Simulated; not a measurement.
# Levels of theory for the phonons of BaCS3 (built on the sites of a database entry of BaCO3), part 3 of 4

Aim: how much do the phonons of BaCS3 (built on the sites of a database entry of BaCO3) hang on the functional and the potentials, and what does each cost?

DFT PBEsol, scalar-relativistic, plane waves, PAW (the session's first sound run).

So far, highest optical mode at the zone centre (no LO-TO term) (cm⁻¹): step 5 (a first phonon run, PBEsol, PAW) 906; step 7 (k-mesh 8×8×8, PBEsol, PAW) 906; step 9 (LDA, PAW, cell volume -5.1 %, k-mesh 8×8×8) 913.

The structure was built from a prototype and need not be the compound's stable phase.

**10. Relaxation at the next level, cutoff 420 eV, level PBE, PAW**

PBE is the common GGA; it tends to give cells a little large. The cell is relaxed at this level first, starting from the base cell; the level goes from PBEsol, PAW to PBE, PAW.

This step: DFT PBE, scalar-relativistic, plane waves, PAW.

File input.yaml:

```yaml
crystal:
  lattice:
    - [3.239100286, 1.8700954221, 3.0470893306]
    - [-3.239100286, 1.8700954221, 3.0470893306]
    - [0.0, -3.7401908441, 3.0470893306]
  atoms:
    - { symbol: Ba, position: [0.1057380878, 0.1057380878, 0.1057380878] }
    - { symbol: C, position: [0.4513798268, 0.4513798268, 0.4513798268] }
    - { symbol: S, position: [0.1386496981, 0.5961166836, 0.5961166836] }
    - { symbol: S, position: [0.5961166836, 0.1386496981, 0.5961166836] }
    - { symbol: S, position: [0.5961166836, 0.5961166836, 0.1386496981] }
kpoints:
  mp_grid: { grid: [8, 8, 8] }
hamiltonian:
  xc: pbe
scf:
  occupations: { method: fixed }
output:
  forces: true
  stress: true
  eigenvalues: true
relax:
  adjacent_minimum: "off"
  f_tol: 0.001
  max_steps: 60
  cell: { stress_tol: 0.01 }
```

Command:

```
$ dft run input.yaml --threads 8 --pin off --max-ram 14336MiB --backend cpu --events-out ev --progress --plain --runs-dir out
```

Numbers of over 12 decimals in the logs are rounded to 6 here.

Output:

```text
[...]
Crystal: 5 atoms, lattice volume = 110.745 Å³
Basis set: ecut = 420 eV, 2165 PW (Γ), exchange–correlation on 72×72×72 points (8 copies of the dense FFT grid, shifted against one another)
Bands: 21, of which v1, the nominal top of the filled ones, is band 16 counted from 1 (15 counted from 0)
Symmetry: 6 space group operations
[...]
k-points: 65 of 512 (time reversal used)
[...]
cell:  # Å, volume = 127.7584 Å³
    - [3.286821, 1.897647, 3.413869]
    - [-3.286821, 1.897647, 3.413869]
    - [1.3195688826881102e-17, -3.795294, 3.413869]
  atoms:
    - { symbol: Ba, position: [0.139516, 0.139516, 0.139516] }
    - { symbol: C, position: [0.442204, 0.442204, 0.442204] }
    - { symbol: S, position: [0.133580, 0.586351, 0.586351] }
    - { symbol: S, position: [0.586351, 0.133580, 0.586351] }
    - { symbol: S, position: [0.586351, 0.586351, 0.133580] }
[key lines of the parts left out:]
SCF converged after 8 iterations
Free energy (F): -8910.295807 eV
Fermi energy:    5.211766 eV
P = ⅓ Tr σ = 0.0010 GPa (0.010 kbar)
```

The job ended after 56 s (8 threads of Intel Xeon 6975P-C (Granite Rapids), shared host; peak memory 0.65 GiB).

Step by step (22 of 27):

```
step  energy less that of the first step (eV)  largest force component (eV/Å)  pressure (GPa)  volume (Å³)
   1                                   0.0000                          0.1013            2.74       110.75
   2                                  -0.0443                          0.2536           -0.27       122.81
   3                                   0.2130                          2.3082           -0.89       122.29
   5                                  -0.0668                          0.1040            0.20       120.17
   6                                  -0.0724                          0.0525           -0.08       121.74
   7                                  -0.0748                          0.0919           -0.19       122.95
   8                                  -0.0705                          0.1498           -0.20       126.65
  10                                  -0.0766                          0.0592           -0.12       123.55
  11                                  -0.0780                          0.0037            0.02       124.45
  12                                  -0.0779                          0.0098           -0.03       125.07
  13                                  -0.0776                          0.0444            0.09       125.18
  15                                  -0.0779                          0.0259            0.02       125.02
  16                                  -0.0780                          0.0005            0.00       125.10
 17*                                  -0.0872                          0.0015            0.09       125.10
  18                                  -0.0879                          0.0044            0.04       126.40
  20                                  -0.0879                          0.0025            0.00       127.55
  21                                  -0.0879                          0.0028           -0.01       127.58
  22                                  -0.0879                          0.0010            0.00       127.56
  23                                  -0.0879                          0.0000            0.00       127.57
  25                                  -0.0887                          0.0003            0.00       127.68
  26                                  -0.0887                          0.0007            0.00       127.76
 27*                                  -0.0887                          0.0007            0.00       127.76
```

Relaxation steps marked * repeat the geometry before them on a plane-wave basis chosen anew for their cell, so energy and pressure can jump there. Other such steps can lie between the rows shown. Relaxation steps 3, 8, 9, 13, 15 were tried and not accepted.

The run keeps the 6 symmetry operations that it works with, so distortions that break them were not tested.

```
     cell as run  before  after   change
           a (Å)   4.824  5.105   +5.8 %
           b (Å)   4.824  5.105   +5.8 %
           c (Å)   4.824  5.105   +5.8 %
           α (°)   84.35  80.16   -5.0 %
           β (°)   84.35  80.16   -5.0 %
           γ (°)   84.35  80.16   -5.0 %
volume (Å³/atom)   22.15  25.55  +15.4 %
```

The atoms that moved most (Å, as changes of fractional coordinates times the final cell):

```
atom      dx      dy      dz  length
 Ba1   0.000   0.000   0.346   0.346
  C2   0.000   0.000  -0.094   0.094
  S5   0.000  -0.018  -0.084   0.086
  S3   0.015   0.009  -0.084   0.086
  S4  -0.015   0.009  -0.084   0.086
```

The relaxed structure:

```xyz
5
Lattice="3.2868 1.8976 3.4139 -3.2868 1.8976 3.4139 0.0000 -3.7953 3.4139" Properties=species:S:1:pos:R:3 pbc="T T T"
Ba    0.0000    0.0000    1.4289
C     0.0000    0.0000    4.5289
S    -1.4882   -0.8592    4.4595
S     1.4882   -0.8592    4.4595
S     0.0000    1.7184    4.4595
```

The volume is 25.55 Å³/atom, +15.4 % against the base level.

The cell grew by 15.4 % in volume. First to last step the energy falls by 0.089 eV, across changes of basis; the largest move, 0.35 Å, is that of Ba1.

**11. Phonons at this level, cutoff 420 eV, level PBE, PAW**

Phonons at this level's own cell.

File input.yaml:

```yaml
crystal:
  lattice:
    - [3.2868209331, 1.8976469505, 3.4138691732]
    - [-3.2868209331, 1.8976469505, 3.4138691732]
    - [0.0, -3.795293901, 3.4138691732]
  atoms:
    - { symbol: Ba, position: [0.1395155104, 0.1395155104, 0.1395155104] }
    - { symbol: C, position: [0.4422040782, 0.4422040782, 0.4422040782] }
    - { symbol: S, position: [0.1335801818, 0.5863506047, 0.5863506047] }
    - { symbol: S, position: [0.5863506047, 0.1335801818, 0.5863506047] }
    - { symbol: S, position: [0.5863506047, 0.5863506047, 0.1335801818] }
kpoints:
  mp_grid: { grid: [8, 8, 8] }
hamiltonian:
  xc: pbe
scf:
  occupations: { method: fixed }
output:
  eigenvalues: true
phonons:
  method: dfpt
  dielectric: true
  rigid_motions: translations
```

Output:

```text
[...]
Crystal: 5 atoms, lattice volume = 127.758 Å³
Basis set: ecut = 420 eV, 2465 PW (Γ), exchange–correlation on 72×72×72 points (8 copies of the dense FFT grid, shifted against one another)
Bands: 21, of which v1, the nominal top of the filled ones, is band 16 counted from 1 (15 counted from 0)
Symmetry: 6 space group operations
k-points: 260 of 512 (irreducible under 1 space group operation, time reversal used)
[...]
ω (cm⁻¹)  modes    IR ((D/Å)²/amu)
[...]
optical modes at Γ + LO–TO along q̂ = [0.0000, 1.0000, 0.0000]:
      ω (cm⁻¹)  modes    IR ((D/Å)²/amu)
[...]
optical modes at Γ + LO–TO along q̂ = [0.0000, 0.0000, 1.0000]:
      ω (cm⁻¹)  modes    IR ((D/Å)²/amu)
[...]
308.31      2             0.4681
        501.55      1             0.0744
        527.68      1             0.6410
        900.45      2            32.4196
[key lines of the parts left out:]
SCF converged after 9 iterations
Free energy (F): -8910.295807 eV
Fermi energy:    5.211763 eV
```

It took 76 s on 8 threads; peak memory 3.3 GiB; 7.4 min of CPU time.

Without the LO-TO term. Patterns of degenerate modes are one choice out of their space. Modes at Γ, with each element's share of the kinetic energy:

```
mode  frequency (cm⁻¹)  symmetry  Ba %  C %  S %
   1               0.0  acoustic    56    5   39
   2               0.0  acoustic    56    5   39
   3               0.0  acoustic    56    5   39
   4              81.3        A1    44    4   52
   5              82.9         E     6    1   93
   6              82.9         E     6    1   93
   7             101.6         E    38    7   56
   8             101.6         E    38    7   56
   9             109.4        A2     0    0  100
  10             308.3         E     1    4   95
  11             308.3         E     1    4   95
  12             501.2        A1     0   36   64
  13             525.0        A1     0   55   45
  14             900.5         E     0   83   17
  15             900.5         E     0   83   17
```

The highest optical mode at the zone centre (no LO-TO term) is 900.5 cm⁻¹, -5.8 cm⁻¹ against the base run, at a volume +15.4 % from the base. Acoustic zeros apart, the lowest mode solved is real, 81.3 cm⁻¹.

**12. Relaxation at the next level, cutoff 1115.67 eV, level PBEsol, PseudoDojo NC**

Norm-conserving potentials of the PseudoDojo family are used (some regenerated from its inputs), which need a higher cutoff. With all else kept, this tests the treatment of the core. The cell is relaxed at this level first, starting from the base cell; the level goes from PBEsol, PAW to PBEsol, PseudoDojo NC, with a cutoff of 1116 eV.

This step: DFT PBEsol, scalar-relativistic, plane waves, PseudoDojo norm-conserving pseudopotentials.

File input.yaml:

```yaml
crystal:
  lattice:
    - [3.239100286, 1.8700954221, 3.0470893306]
    - [-3.239100286, 1.8700954221, 3.0470893306]
    - [0.0, -3.7401908441, 3.0470893306]
  atoms:
    - { symbol: Ba, position: [0.1057380878, 0.1057380878, 0.1057380878] }
    - { symbol: C, position: [0.4513798268, 0.4513798268, 0.4513798268] }
    - { symbol: S, position: [0.1386496981, 0.5961166836, 0.5961166836] }
    - { symbol: S, position: [0.5961166836, 0.1386496981, 0.5961166836] }
    - { symbol: S, position: [0.5961166836, 0.5961166836, 0.1386496981] }
kpoints:
  mp_grid: { grid: [8, 8, 8] }
hamiltonian:
  xc: pbesol
  pseudopotentials: { kind: nc, accuracy: standard }
scf:
  occupations: { method: fixed }
output:
  forces: true
  stress: true
  eigenvalues: true
relax:
  adjacent_minimum: "off"
  f_tol: 0.001
  max_steps: 60
  cell: { stress_tol: 0.01 }
```

Output:

```text
[...]
Crystal: 5 atoms, lattice volume = 110.745 Å³
Basis set: ecut = 1115.666836 eV, 9419 PW (Γ), exchange–correlation on 108×108×108 points (8 copies of the dense FFT grid, shifted against one another)
Bands: 21, of which v1, the nominal top of the filled ones, is band 16 counted from 1 (15 counted from 0)
Symmetry: 6 space group operations
[...]
cell:  # Å, volume = 110.6824 Å³
    - [3.238259, 1.869610, 3.046945]
    - [-3.238259, 1.869610, 3.046945]
    - [0, -3.739219, 3.046945]
  atoms:
    - { symbol: Ba, position: [0.105801, 0.105801, 0.105801] }
    - { symbol: C, position: [0.451351, 0.451351, 0.451351] }
    - { symbol: S, position: [0.138512, 0.596168, 0.596168] }
    - { symbol: S, position: [0.596168, 0.138512, 0.596168] }
    - { symbol: S, position: [0.596168, 0.596168, 0.138512] }
[key lines of the parts left out:]
SCF converged after 6 iterations
Free energy (F): -1828.501328 eV
Fermi energy:    6.788844 eV
P = ⅓ Tr σ = -0.0004 GPa (-0.004 kbar)
```

The job ended after 39 s (8 threads; peak memory 1.2 GiB).

Little changed from the start: no atom moved by 0.005 Å and no cell edge by 0.1 %.

The volume is 22.14 Å³/atom, -0.1 % against the base level.

**13. Phonons at this level, cutoff 1115.67 eV, level PBEsol, PseudoDojo NC**

Phonons at this level's own cell.

File input.yaml:

```yaml
crystal:
  lattice:
    - [3.238258974, 1.8696096903, 3.046945021]
    - [-3.238258974, 1.8696096903, 3.046945021]
    - [0.0, -3.7392193806, 3.046945021]
  atoms:
    - { symbol: Ba, position: [0.1058012349, 0.1058012349, 0.1058012349] }
    - { symbol: C, position: [0.4513512872, 0.4513512872, 0.4513512872] }
    - { symbol: S, position: [0.1385121646, 0.5961681466, 0.5961681466] }
    - { symbol: S, position: [0.5961681466, 0.1385121646, 0.5961681466] }
    - { symbol: S, position: [0.5961681466, 0.5961681466, 0.1385121646] }
kpoints:
  mp_grid: { grid: [8, 8, 8] }
hamiltonian:
  xc: pbesol
  pseudopotentials: { kind: nc, accuracy: standard }
scf:
  occupations: { method: fixed }
output:
  eigenvalues: true
phonons:
  method: dfpt
  dielectric: true
  rigid_motions: translations
```

Output:

```text
[...]
Crystal: 5 atoms, lattice volume = 110.682 Å³
Basis set: ecut = 1115.666836 eV, 9419 PW (Γ), exchange–correlation on 108×108×108 points (8 copies of the dense FFT grid, shifted against one another)
Bands: 21, of which v1, the nominal top of the filled ones, is band 16 counted from 1 (15 counted from 0)
Symmetry: 6 space group operations
k-points: 260 of 512 (irreducible under 1 space group operation, time reversal used)
[...]
ω (cm⁻¹)  modes    IR ((D/Å)²/amu)
[...]
optical modes at Γ + LO–TO along q̂ = [0.0000, 1.0000, 0.0000]:
      ω (cm⁻¹)  modes    IR ((D/Å)²/amu)
[...]
optical modes at Γ + LO–TO along q̂ = [0.0000, 0.0000, 1.0000]:
      ω (cm⁻¹)  modes    IR ((D/Å)²/amu)
[...]
301.00      2             0.4505
        491.45      1             0.4721
        527.15      1             0.8462
        905.19      2            45.4133
[key lines of the parts left out:]
SCF converged after 11 iterations
Free energy (F): -1828.501328 eV
Fermi energy:    6.788844 eV
```

The job ended after 3.7 min (8 threads; peak memory 10 GiB).

Without the LO-TO term. Patterns of degenerate modes are one choice out of their space. The modes at Γ (shares of kinetic energy by element, %):

```
mode  frequency (cm⁻¹)  symmetry  Ba %  C %  S %
   1               0.0  acoustic    56    5   39
   2               0.0  acoustic    56    5   39
   3               0.0  acoustic    56    5   39
   4              54.5        A1    44    5   51
   5             107.6         E    35    6   58
   6             107.6         E    35    6   58
   7             123.2         E     8    2   91
   8             123.2         E     8    2   91
   9             129.3        A2     0    0  100
  10             301.0         E     1    4   95
  11             301.0         E     1    4   95
  12             489.3        A1     0   71   29
  13             524.0        A1     0   19   81
  14             905.2         E     0   83   17
  15             905.2         E     0   83   17
```

The highest optical mode at the zone centre (no LO-TO term) is 905.2 cm⁻¹, -1.1 cm⁻¹ against the base run, at a volume -0.1 % from the base. Acoustic zeros apart, the lowest mode solved is real, 54.5 cm⁻¹.

**14. Relaxation at the next level, cutoff 1115.67 eV, level LDA, NC**

LDA is the simplest rung. It overbinds, so a smaller cell is to be expected. Norm-conserving potentials are used, which need a higher cutoff. The cell is relaxed at this level first, starting from the base cell; the level goes from PBEsol, PAW to LDA, NC, with a cutoff of 1116 eV. More than one thing changes, so a shift can't be laid on one alone.

This step: DFT LDA, scalar-relativistic, plane waves, norm-conserving pseudopotentials.

File input.yaml:

```yaml
crystal:
  lattice:
    - [3.239100286, 1.8700954221, 3.0470893306]
    - [-3.239100286, 1.8700954221, 3.0470893306]
    - [0.0, -3.7401908441, 3.0470893306]
  atoms:
    - { symbol: Ba, position: [0.1057380878, 0.1057380878, 0.1057380878] }
    - { symbol: C, position: [0.4513798268, 0.4513798268, 0.4513798268] }
    - { symbol: S, position: [0.1386496981, 0.5961166836, 0.5961166836] }
    - { symbol: S, position: [0.5961166836, 0.1386496981, 0.5961166836] }
    - { symbol: S, position: [0.5961166836, 0.5961166836, 0.1386496981] }
kpoints:
  mp_grid: { grid: [8, 8, 8] }
hamiltonian:
  xc: lda
  pseudopotentials: { kind: nc }
scf:
  occupations: { method: fixed }
output:
  forces: true
  stress: true
  eigenvalues: true
relax:
  adjacent_minimum: "off"
  f_tol: 0.001
  max_steps: 60
  cell: { stress_tol: 0.01 }
```

Output:

```text
[...]
Crystal: 5 atoms, lattice volume = 110.745 Å³
Basis set: ecut = 1115.666836 eV, 9419 PW (Γ)
Bands: 21, of which v1, the nominal top of the filled ones, is band 16 counted from 1 (15 counted from 0)
Symmetry: 6 space group operations
[...]
k-points: 65 of 512 (time reversal used)
[...]
cell:  # Å, volume = 105.0242 Å³
    - [3.200449, 1.847780, 2.959901]
    - [-3.200449, 1.847780, 2.959901]
    - [-2.920533283032017e-18, -3.695560, 2.959901]
  atoms:
    - { symbol: Ba, position: [0.099382, 0.099382, 0.099382] }
    - { symbol: C, position: [0.453001, 0.453001, 0.453001] }
    - { symbol: S, position: [0.138089, 0.598765, 0.598765] }
    - { symbol: S, position: [0.598765, 0.138089, 0.598765] }
    - { symbol: S, position: [0.598765, 0.598765, 0.138089] }
[key lines of the parts left out:]
SCF converged after 6 iterations
Free energy (F): -1834.687869 eV
Fermi energy:    7.298064 eV
P = ⅓ Tr σ = -0.0068 GPa (-0.068 kbar)
```

Elapsed: 75 s, on 8 threads; peak memory 1.2 GiB; 8.8 min of CPU time.

Step by step:

```
step  energy less that of the first step (eV)  largest force component (eV/Å)  pressure (GPa)  volume (Å³)
   1                                   0.0000                          0.1805           -2.01       110.75
   2                                  -0.0189                          0.1938            0.46       103.68
   3                                  -0.0114                          0.5965            0.00       105.11
   4                                  -0.0298                          0.0594            0.00       105.51
   5                                  -0.0312                          0.0250            0.03       105.13
   6                                  -0.0314                          0.0170            0.00       105.11
   7                                  -0.0316                          0.0055            0.00       105.04
   8                                  -0.0313                          0.0711           -0.03       105.02
   9                                  -0.0316                          0.0016            0.00       105.03
  10                                  -0.0316                          0.0001            0.00       105.02
 11*                                  -0.0312                          0.0001           -0.01       105.02
```

Relaxation steps marked * repeat the geometry before them on a plane-wave basis chosen anew for their cell, so energy and pressure can jump there. Relaxation steps 3, 8 were tried and not accepted.

Forces are held to the 6 operations that the run works with; a distortion that breaks them can't arise in this run.

```
conventional cell, symmetrised  before  after  change
                         a (Å)   6.478  6.401  -1.2 %
                         b (Å)   6.478  6.401  -1.2 %
                         c (Å)   9.141  8.880  -2.9 %
              volume (Å³/atom)   22.15  21.00  -5.2 %
```

The atoms that moved most (Å, as changes of fractional coordinates times the final cell):

```
atom      dx      dy      dz  length
 Ba1   0.000   0.000  -0.056   0.056
  S3  -0.010  -0.006   0.014   0.018
  S4   0.010  -0.006   0.014   0.018
  S5   0.000   0.012   0.014   0.018
  C2   0.000   0.000   0.014   0.014
```

The relaxed structure:

```xyz
5
Lattice="3.2004 1.8478 2.9599 -3.2004 1.8478 2.9599 0.0000 -3.6956 2.9599" Properties=species:S:1:pos:R:3 pbc="T T T"
Ba    0.0000    0.0000    0.8825
C     0.0000    0.0000    4.0225
S    -1.4744   -0.8512    3.9533
S     1.4744   -0.8512    3.9533
S     0.0000    1.7025    3.9533
```

The volume is 21.00 Å³/atom, -5.2 % against the base level.

(Continued in part 4 of 4.)

[Logs are printed without paths, hosts, clocks, repeated set-up lines and the standing remarks that a program may print on its own settings, such as how far it seeks lower states.]

[Hosts, paths, dates, database ids (printed as entryN), source tags and the programs' standing remarks are cut or masked in the printed files.]
